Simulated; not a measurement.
# Simulated STM of V monolayer on Mo(100), started antiferromagnetic, part 4 of 4

Aim: Tersoff-Hamann images and vacuum spectra of V monolayer on Mo(100), started antiferromagnetic.

Plane-wave DFT, PBE, built-in PAW (the session's first sound run).

So far, absolute magnetization (μB): step 3 (band densities for the images) 4.19.

## Step 5: Another functional: hamiltonian.xc = "lda"

This step: plane-wave DFT, LDA, built-in PAW; Tersoff-Hamann images, but for the change named below.

The geometry is kept and the functional is LDA; other changes against the main runs: but for the change named below files.

The input, input.yaml:

```yaml
crystal:
  lattice:
    - [4.4547727215, 0.0, 0.0]
    - [0.0, 4.4547727215, 0.0]
    - [0.0, 0.0, 24.8688636364]
  atoms:
    - { symbol: Mo, position: [0.0, 0.5, 0.3417928589] }
    - { symbol: Mo, position: [0.5, 0.0, 0.3417928589] }
    - { symbol: Mo, position: [0.0, 0.0, 0.4051250651] }
    - { symbol: Mo, position: [0.5, 0.5, 0.4051250651] }
    - { symbol: Mo, position: [0.0, 0.5, 0.4680313127] }
    - { symbol: Mo, position: [0.5, 0.0, 0.4680313127] }
    - { symbol: Mo, position: [0.0, 0.0, 0.5317162036] }
    - { symbol: Mo, position: [0.5, 0.5, 0.5317162043] }
    - { symbol: Mo, position: [0.0, 0.5, 0.5962751875] }
    - { symbol: Mo, position: [0.5, 0.0, 0.5962751875] }
    - { symbol: V, position: [0.0, 0.0, 0.6506383767], spin: 3.0 }
    - { symbol: V, position: [0.5, 0.5, 0.6506384062], spin: -3.0 }
magnetization:
  spin_polarized: true
kpoints:
  mp_grid: { grid: [14, 14, 1] }
hamiltonian:
  xc: lda
scf:
  occupations: { method: fermi_dirac, width: 0.05 }
  convergence: { dr2_threshold: 1.0e-09 }
  n_extra_bands: 25
efield:
  axis: 3
  dipole_correction: true
  ramp_position: 0.97
  ramp_width: 0.06
output:
  band_densities: [{ e_range: [-0.4, 0] }, { e_range: [0, 0.4] }]
  write_potential: true
  write_density: true
  volumetric_format: npy
```

The run is started by

```console
$ dft run input.yaml --threads 4 --pin off --max-ram 12288MiB --backend cpu --events-out ev --progress --plain --runs-dir out
```

Numbers of over 12 decimals in the logs are rounded to 6 here.

Log:

```text
[...]
Crystal: 12 atoms, lattice volume = 493.523 Å³
Basis set: ecut = 420 eV, 9723 PW (Γ)
Bands: 108, of which v1, the nominal top of the filled ones, is band 83 counted from 1 (82 counted from 0)
Symmetry: 8 space group operations
k-points: 36 of 196
[...]
Starting moments: Σ|m| = 6 μB on 2 of 12 sites
[...]
SCF iter   1: F=—  HF=-54154.448968 eV  |F-HF|=—  |Δ(HF+E_count)|=         —  Δρ=5.68e-2 (↑5.68e-2 ↓5.68e-2)  dr2=1.56e2  dr2_m=8.84e0  M=-0.000 μB ∫|m|=0.961 μB  β_m=0.30  ethr=3.10e-3  p=0.000 e·Å  D=3.01e-8 V/Å  ΔV_dip=-0.00 eV  dr2_dipole=3.92e1  V_vac-E_F(+/−)=6.68/6.68 eV  ⟨swp⟩=9.2  Hψ=38687  notcnv=0  defer=154
[...]
SCF iter  21: F=-54140.326700 eV  HF=-54140.326700 eV  |F-HF|=5.82e-11  |Δ(HF+E_count)|=   1.51e-7  Δρ=1.47e-8 (↑1.47e-8 ↓7.39e-9)  dr2=7.68e-12  dr2_m=1.84e-13  M=2.610 μB ∫|m|=3.403 μB  ethr=1.00e-12  p=0.048 e·Å  D=1.76e-2 V/Å  ΔV_dip=-0.44 eV  dr2_dipole=3.23e-12  V_vac-E_F(+/−)=3.84/4.28 eV  ⟨swp⟩=1.6  Hψ=19200  notcnv=0
SCF 1 converged in 21 iterations: F = -54140.326700 eV  dr2 = 7.68e-12
[...]
SCF converged after 21 iterations
Magnetization: 2.6097 μB (84.3049 up, 81.6951 down)
Absolute magnetization: 3.4043 μB (∫|ρ↑−ρ↓|, with the PAW one-centre terms)
[...]
Per-site moments (μB) at R_I (Å): [(0.021237, 1.125292), (0.021237, 1.125292), (0.00454235, 1.122775), (0.00454234, 1.122775), (0.040277, 1.122775), (0.040277, 1.122775), (0.041218, 1.127384), (0.041219, 1.127384), (-0.137887, 1.074800), (-0.137887, 1.074800), (1.104807, 1.074800), (1.104808, 1.074800)]
Free energy (F): -54140.326700 eV
[...]
Internal energy: -54140.219799 eV  (E = F + TS)
E sigma→0 (E₀):  -54140.273250 eV
Entropy (-TS):   -0.106901 eV (-8.908 meV/atom)
Fermi energy:    4.987592 eV
Dipole field:    D = 0.017552 V/Å  (p = 0.047872 e·Å, saw-weighted, corrected)
Work function:   Φ+ = 3.8385 eV   Φ− = 4.2750 eV
[...]
--- Band table (eV; the first three rows and the last of 72) ---
  k-point 0 ↑: bands = [... 79 lower, 4.6568, 4.7696, 4.8567, 4.8567, 4.9440, 5.3186, 5.3186, 5.4004, ... 21 higher]
  k-point 1 ↑: bands = [... 79 lower, 4.7295, 4.7618, 4.7746, 4.7818, 4.9565, 5.2276, 5.3348, 5.4584, ... 21 higher]
  k-point 2 ↑: bands = [... 79 lower, 4.5534, 4.6832, 4.7043, 4.8712, 5.0338, 5.2935, 5.4027, 5.6105, ... 21 higher]
  k-point 35 ↓: bands = [... 79 lower, 4.6090, 4.9158, 4.9158, 5.1846, 5.1846, 5.5485, 5.5485, 5.9385, ... 21 higher]
--- Band densities, each state counted as filled ---
  window                                       electrons  max residual (eV)  cut levels
  e_range: [-0.4, 0]                 4.081633 + 2.795918             2.7e-6           0
  e_range: [0, 0.4]                  1.969388 + 2.489796             8.0e-6           0
```

The job ended after 3.7 min (4 threads of Intel Xeon Platinum 8259CL at 2.50GHz (Skylake/Cascade Lake), shared host; peak memory 4.1 GiB).

Numbers from this step:

```yaml
energy_at_zero_smearing: -54140.2732 eV
total_moment: 2.610 μB
work_function_upper_face: 3.839 eV
work_function_lower_face: 4.275 eV
dipole_along_the_normal: 0.04787 e·Å
decay_constant_at_minus_0p4_v: 1.027 Å⁻¹
decay_constant_at_plus_0p4_v: 0.9553 Å⁻¹
step_between_the_vacuum_levels: -0.4365 eV
```

Tip height over the top atom over a1 and a2. Constant current at the density 4.302e-04 e/Å^3, sample bias -0.4 V.

Values in Å, 12 rows by 16 columns, each cell a mean:
```
2.990 2.993 2.997 3.001 3.002 2.999 2.995 2.992 2.991 2.993 2.997 3.001 3.002 2.999 2.995 2.991
2.996 2.998 3.002 3.005 3.006 3.004 3.000 2.997 2.996 2.998 3.002 3.005 3.006 3.004 3.000 2.997
3.000 3.002 3.006 3.009 3.009 3.008 3.004 3.001 3.000 3.002 3.006 3.009 3.009 3.008 3.004 3.001
2.999 3.001 3.005 3.008 3.009 3.007 3.003 3.000 2.999 3.001 3.005 3.008 3.009 3.007 3.003 3.000
2.994 2.996 3.000 3.003 3.004 3.002 2.998 2.994 2.993 2.996 3.000 3.003 3.004 3.002 2.998 2.995
2.990 2.992 2.996 3.000 3.001 2.998 2.994 2.990 2.989 2.992 2.996 3.000 3.001 2.998 2.994 2.991
2.991 2.993 2.997 3.001 3.002 2.999 2.995 2.991 2.990 2.993 2.997 3.001 3.002 2.999 2.995 2.992
2.996 2.998 3.002 3.005 3.006 3.004 3.000 2.997 2.996 2.998 3.002 3.005 3.006 3.004 3.000 2.997
3.000 3.002 3.006 3.009 3.009 3.008 3.004 3.001 3.000 3.002 3.006 3.009 3.009 3.008 3.004 3.001
2.999 3.001 3.005 3.008 3.009 3.007 3.003 3.000 2.999 3.001 3.005 3.008 3.009 3.007 3.003 3.000
2.993 2.996 3.000 3.003 3.004 3.002 2.998 2.995 2.994 2.996 3.000 3.003 3.004 3.002 2.998 2.994
2.989 2.992 2.996 3.000 3.001 2.998 2.994 2.991 2.990 2.992 2.996 3.000 3.001 2.998 2.994 2.990
```
Columns: a1 from 0 to 0.967; rows upwards: a2 from 0 to 0.967.

Tip height over the top atom over a1 and a2. Constant current at the density 5.530e-04 e/Å^3, sample bias -0.4 V, tip polarisation 0.4 along the up spin.

Ten even steps from '0' (2.974 Å) to '9' (3.010 Å), each cell a mean:
```
777888877543210001234577888877
778888887654321112345678888887
888899998765433333456789999888
888999999887655455678899999988
778899999988776667788999999887
667789999999887778899999998776
555678899999888888899999887655
334567889999888888899998876543
122345678898888888889887654322
001234677888877777888877643210
001134567888877777888876543110
001234577888877777888877543210
112345678888887778888887654321
333456789999888888899998765433
455678899999988888999999887655
667788999999887778899999988776
778899999998776667789999999887
888899999887655555678899999888
888899998876543334567889999888
888889887654322122345678898888
777888877643210001234677888877
777888876543110001134567888877
```
Columns: a1 from 0 to 0.967; rows upwards: a2 from 0 to 0.967.

Tip height over the top atom over a1 and a2. Constant current at the density 6.720e-04 e/Å^3, sample bias +0.4 V.

Ten even steps from '_' (2.959 Å) to '@' (3.031 Å), each cell a mean:
```
@@@@@@@@%%####**++==--::..__________..::--==++**####%%@@@@@@
@@@@@@%%%%####**++==--::....______....::--==++**####%%%%@@@@
%%%%%%%%####****++==----::::......::::----==++****####%%%%%%
##########******++++====--------------====++++******########
****************++++++++++==========++++++++++**************
++++++++++++++++******************************++++++++++++++
------======++++******##################******++++======----
::::::----====++****####%%%%%%%%%%%%%%####****++====----::::
......::::--==++****##%%%%@@@@@@@@@@%%%%##****++==--::::....
______..::--==++**####%%@@@@@@@@@@@@@@%%####**++==--::..____
______..::--==++**####%%@@@@@@@@@@@@@@%%####**++==--::..____
______..::--==++**####%%@@@@@@@@@@@@@@%%####**++==--::..____
____....::--==++**####%%%%@@@@@@@@@@%%%%####**++==--::....__
....::::----==++****####%%%%%%%%%%%%%%####****++==----::::..
--------====++++******##################******++++====------
======++++++++++******************************++++++++++====
****************++++++++++++++++++++++++++++++**************
##########******++++======----------======++++******########
%%%%%%%%####****++====----::::::::::----====++****####%%%%%%
@@@@@@%%%%##****++==--::::..........::::--==++****##%%%%@@@@
@@@@@@@@%%####**++==--::..__________..::--==++**####%%@@@@@@
@@@@@@@@%%####**++==--::..__________..::--==++**####%%@@@@@@
```
Columns: a1 from 0 to 0.967; rows upwards: a2 from 0 to 0.967.

Tip height over the top atom over a1 and a2. Constant current at the density 6.791e-04 e/Å^3, sample bias +0.4 V, tip polarisation 0.4 along the up spin.

Ten even steps from '0' (2.94 Å) to '9' (3.04 Å), each cell a mean:
```
999988765432100000123456788999
999887765432211011223456778899
888887765443222122234456778888
777777665544433333444556677777
666666666555544444555566666666
555555566666666666666666555555
334445556667777777776665554443
222334556677888888877665543322
111223456778899999887765432211
000123456788999999988765432100
000123456788999999988765432100
000123456788999999988765432100
011223456778899999887765432211
122234456778888888887765443222
333444556677777777777665544433
444555566666666666666666555544
666666666555555555555566666666
777776665554443334445556667777
888877665543322222334556677888
999887765432211111223456778899
999988765432100000123456788999
999988765432100000123456788999
```
Columns: a1 from 0 to 0.967; rows upwards: a2 from 0 to 0.967.

Site moment by atom:

```
atom  site moment (μB)
 Mo1              0.02
 Mo2              0.02
 Mo3              0.00
 Mo4              0.00
 Mo5              0.04
 Mo6              0.04
 Mo7              0.04
 Mo8              0.04
 Mo9             -0.14
Mo10             -0.14
 V11              1.10
 V12              1.10
```

The work function comes to 3.84 eV, +0.29 eV from the first level.

## Step 6: Varying the input

This step: plane-wave DFT, PBE, built-in PAW; Tersoff-Hamann images.

A run with a changed input: it repeats the earlier run that gave the images with kpoints.mp_grid.grid from [14, 14, 1] to [4, 4, 1]; its output block differs too.

input.yaml: that of step 5 with these lines changed.

```diff
@@ -21,5 +21,5 @@
 kpoints:
-  mp_grid: { grid: [14, 14, 1] }
+  mp_grid: { grid: [4, 4, 1] }
 hamiltonian:
-  xc: lda
+  xc: pbe
 scf:
```

Log:

```text
[...]
Crystal: 12 atoms, lattice volume = 493.523 Å³
Basis set: ecut = 420 eV, 9723 PW (Γ)
Bands: 108, of which v1, the nominal top of the filled ones, is band 83 counted from 1 (82 counted from 0)
Symmetry: 8 space group operations
k-points: 6 of 16
[...]
Starting moments: Σ|m| = 6 μB on 2 of 12 sites
[...]
SCF iter   1: F=—  HF=-55389.582952 eV  |F-HF|=—  |Δ(HF+E_count)|=         —  Δρ=5.17e-2 (↑5.17e-2 ↓5.17e-2)  dr2=1.46e2  dr2_m=6.77e0  M=-0.000 μB ∫|m|=1.722 μB  β_m=0.30  ethr=3.10e-3  p=0.000 e·Å  D=3.01e-8 V/Å  ΔV_dip=-0.00 eV  dr2_dipole=3.63e1  V_vac-E_F(+/−)=6.41/6.41 eV  ⟨swp⟩=9.2  Hψ=6345  notcnv=0  defer=17
[...]
SCF iter  26: F=-55377.592003 eV  HF=-55377.592003 eV  |F-HF|=6.91e-10  |Δ(HF+E_count)|=  8.73e-10  Δρ=3.14e-7 (↑3.14e-7 ↓1.64e-7)  dr2=6.96e-10  dr2_m=1.65e-10  M=3.057 μB ∫|m|=4.320 μB  ethr=1.00e-12  p=0.035 e·Å  D=1.30e-2 V/Å  ΔV_dip=-0.32 eV  dr2_dipole=8.10e-12  V_vac-E_F(+/−)=3.64/3.97 eV  ⟨swp⟩=10.6  Hψ=5719  notcnv=0
SCF 1 converged in 26 iterations: F = -55377.592003 eV  dr2 = 6.96e-10
[...]
SCF converged after 26 iterations
Magnetization: 3.0575 μB (84.5287 up, 81.4713 down)
Absolute magnetization: 4.3221 μB (∫|ρ↑−ρ↓|, with the PAW one-centre terms)
[...]
Per-site moments (μB) at R_I (Å): [(0.085749, 1.125292), (0.085749, 1.125292), (0.00251699, 1.122775), (0.00251615, 1.122775), (0.053193, 1.122775), (0.053193, 1.122775), (0.077032, 1.127384), (0.077031, 1.127384), (-0.224850, 1.074800), (-0.224850, 1.074800), (1.312744, 1.074800), (1.312752, 1.074800)]
Free energy (F): -55377.592003 eV
[...]
Internal energy: -55377.487876 eV  (E = F + TS)
E sigma→0 (E₀):  -55377.539940 eV
Entropy (-TS):   -0.104126 eV (-8.677 meV/atom)
Fermi energy:    5.226631 eV
Dipole field:    D = 0.012995 V/Å  (p = 0.035443 e·Å, saw-weighted, corrected)
Work function:   Φ+ = 3.6444 eV   Φ− = 3.9676 eV
[...]
--- Band table (eV; the first three rows and the last of 12) ---
  k-point 0 ↑: bands = [... 79 lower, 4.8700, 5.0535, 5.0859, 5.0859, 5.2795, 5.5406, 5.5406, 5.7187, ... 21 higher]
  k-point 1 ↑: bands = [... 79 lower, 4.7997, 4.9510, 4.9572, 4.9827, 5.4521, 5.4927, 5.5508, 5.6692, ... 21 higher]
  k-point 2 ↑: bands = [... 79 lower, 4.0346, 4.9078, 4.9078, 5.0074, 5.0074, 5.0659, 5.0659, 5.4865, ... 21 higher]
  k-point 5 ↓: bands = [... 79 lower, 4.9390, 5.2713, 5.2713, 5.5200, 5.5200, 5.8231, 5.8231, 6.2496, ... 21 higher]
--- Band densities, each state counted as filled ---
  window                                       electrons  max residual (eV)  cut levels
  e_range: [-0.4, 0]                 3.937500 + 3.937500             2.7e-6           0
  e_range: [0, 0.4]                  1.937500 + 1.937500             5.8e-6           0
```

Elapsed: 38 s, on 4 threads; peak memory 1.7 GiB.

```
                                                   quantity  this run  earlier run  difference
                             work function, upper face (eV)     3.644        3.551       0.093
                             work function, lower face (eV)     3.968        3.952       0.015
                              dipole along the normal (e·Å)   0.03544      0.04396     -0.0085
                                          total moment (μB)     3.057        2.954        0.10
                             decay constant at -0.4 V (Å⁻¹)    0.9635       0.9659     -0.0024
               corrugation at -0.4 V, setpoint from 3 Å (Å)   0.01610      0.03722      -0.021
corrugation at -0.4 V, setpoint from 3 Å, polarised tip (Å)   0.06958      0.04242       0.027
                             decay constant at +0.4 V (Å⁻¹)    0.9477       0.9187       0.029
               corrugation at +0.4 V, setpoint from 3 Å (Å)   0.06674      0.03855       0.028
```

What moves beyond 0.01 in its unit (for the dipole 0.5 % and 5e-5 e·Å, for corrugations under 0.1 Å a tenth of their size): dipole along the normal (-0.00851 e·Å), work function, upper face (+0.0931 eV), corrugation at +0.4 V, setpoint from 3 Å (+0.0282 Å), corrugation at -0.4 V, setpoint from 3 Å, polarised tip (+0.0272 Å) and corrugation at -0.4 V, setpoint from 3 Å (-0.0211 Å), among others.

The change shows in the results, which are not taken further.

## Step 7: The same run with other settings

An input spoilt on purpose, to show how the run answers: it repeats the earlier run that gave the images with efield.axis from 3 to 2, and scf.max_iter set to 100; its output block differs too.

input.yaml: that of step 6 with these lines changed.

```diff
@@ -21,3 +21,3 @@
 kpoints:
-  mp_grid: { grid: [4, 4, 1] }
+  mp_grid: { grid: [14, 14, 1] }
 hamiltonian:
@@ -28,4 +28,5 @@
   n_extra_bands: 25
+  max_iter: 100
 efield:
-  axis: 3
+  axis: 2
   dipole_correction: true
```

Log:

```text
scf.n_extra_bands = 25 over 83 filled bands (N_el = 166.0): the run solves 108 bands
Engine: dft, x86_64-unknown-linux-gnu
Pseudopotentials: kind: paw
Pseudopotential: Mo, paw, valence charge 14, recommended cutoff 420 eV (normal), Mo.paw
Pseudopotential: V, paw, valence charge 13, recommended cutoff 420 eV (normal), V.paw
Functional definition: PBE
  parameter kappa = 0.804
  parameter beta = 0.066725
  exchange = pbe_x(kappa = kappa, mu = beta*pi^2/3)
  correlation = pbe_c(beta = beta)
Crystal: 12 atoms, lattice volume = 493.523 Å³
Basis set: ecut = 420 eV, 9723 PW (Γ)
Bands: 108, of which v1, the nominal top of the filled ones, is band 83 counted from 1 (82 counted from 0)
Symmetry: 2 space group operations
k-points: 64 of 196 (time reversal used)
Non-local potential: Mo, projectors of the file, l = 0: 3, l = 1: 2, l = 2: 2, l = 3: 1
Non-local potential: V, projectors of the file, l = 0: 3, l = 1: 2, l = 2: 3, l = 3: 1
PAW form: soft (Blöchl's): semilocal exchange-correlation on the pseudo side does not see the compensation charge
PAW one-centre angular grid: Mo, 590 points (default); XC on 64 Gauss nodes
PAW one-centre angular grid: V, 590 points (default); XC on 64 Gauss nodes
Initial density: superposition of atomic densities (neutral atoms: chi_scale 0, normalization atom)
Starting moments: Σ|m| = 6 μB on 2 of 12 sites
Initial wavefunctions: pseudopotential atomic-orbital guess
Functional: x = pbe(κ = 0.804, μ = 0.219515), c = pbe(β = 0.066725)
Error: efield: ion 1 (Mo) at fractional coordinate 0.0000 along the field axis lies inside the sawtooth ramp with 2 of the planes that the density is read on at each end, [0.9033, 0.0967] — the ramp must sit in vacuum (an ion there feels the fictitious reversed slope); set or move the ramp (efield.ramp_position / ramp_width) or move the geometry
```

It took 1.1 s on 4 threads; peak memory 2.4 GiB.

The program refused the input before any cycle.

The program's message: “Error: efield: ion 1 (Mo) at fractional coordinate 0.0000 along the field axis lies inside the sawtooth ramp with 2 of the planes that the density is read on at each end, [0.9033, 0.0967] — the ramp m …”

The fault put into the input: the field along an axis without vacuum.

## Step 8: Outcome

```json
{
  "work function": "3.55 eV",
  "filled states, sample bias -0.05 V, setpoint the mean density at 3 Å": "corrugation 0.23 Å, highest over V",
  "filled states, sample bias -0.05 V, setpoint the mean density at 5 Å": "corrugation 0.025 Å, highest over V",
  "filled states, sample bias -0.4 V, setpoint the mean density at 3 Å": "corrugation 0.037 Å, highest 1.6 Å off the nearest upper atom (V)",
  "filled states, sample bias -0.4 V, setpoint the mean density at 5 Å": "corrugation 0.015 Å, highest over Mo",
  "filled states, sample bias -1.2 V, setpoint the mean density at 3 Å": "corrugation 0.075 Å, highest over Mo",
  "filled states, sample bias -1.2 V, setpoint the mean density at 5 Å": "corrugation 0.025 Å, highest over Mo",
  "empty states, sample bias +0.05 V, setpoint the mean density at 3 Å": "corrugation 0.079 Å, highest over Mo",
  "empty states, sample bias +0.05 V, setpoint the mean density at 5 Å": "corrugation 0.026 Å, highest over Mo",
  "empty states, sample bias +0.4 V, setpoint the mean density at 3 Å": "corrugation 0.039 Å, highest over V",
  "empty states, sample bias +0.4 V, setpoint the mean density at 5 Å": "corrugation 0.0032 Å, too flat to name a site",
  "empty states, sample bias +1.2 V, setpoint the mean density at 3 Å": "corrugation 0.23 Å, highest over V",
  "empty states, sample bias +1.2 V, setpoint the mean density at 5 Å": "corrugation 0.031 Å, highest over V"
}
```

What this shows: The bright spots lie over V or, by bias and height, over a site between the upper atoms or, by bias and height, over Mo in the filled states and over Mo or, by bias and height, over V in the empty states, with corrugations from 0.0032 to 0.23 Å. Between 3 and 5 Å the density falls as exp(−2κz) with κ from 0.89 to 1.03 Å⁻¹, so the current drops by a factor of 5.9 to 7.8 per ångström. A spin-polarised tip changes the corrugation; over all biases run the largest change is from 0.23 to 0.29 Å. Windows of 0.1 eV or less hold few states of the mesh, so their images are sensitive to sampling. The Tersoff-Hamann model takes an s-wave tip and leaves out forces between tip and sample. The in-plane cell was held at the value typed in, not relaxed. The magnetic order is the one reached from the typed start; other orders were not compared. Spin-orbit coupling is left out, which matters for the bands of elements this heavy.

[Logs are printed without paths, hosts, clocks, repeated set-up lines and the standing remarks that a program may print on its own settings, such as how far it seeks lower states.]

[Hosts, paths, dates, database ids (printed as entryN), source tags and the programs' standing remarks are cut or masked in the printed files.]
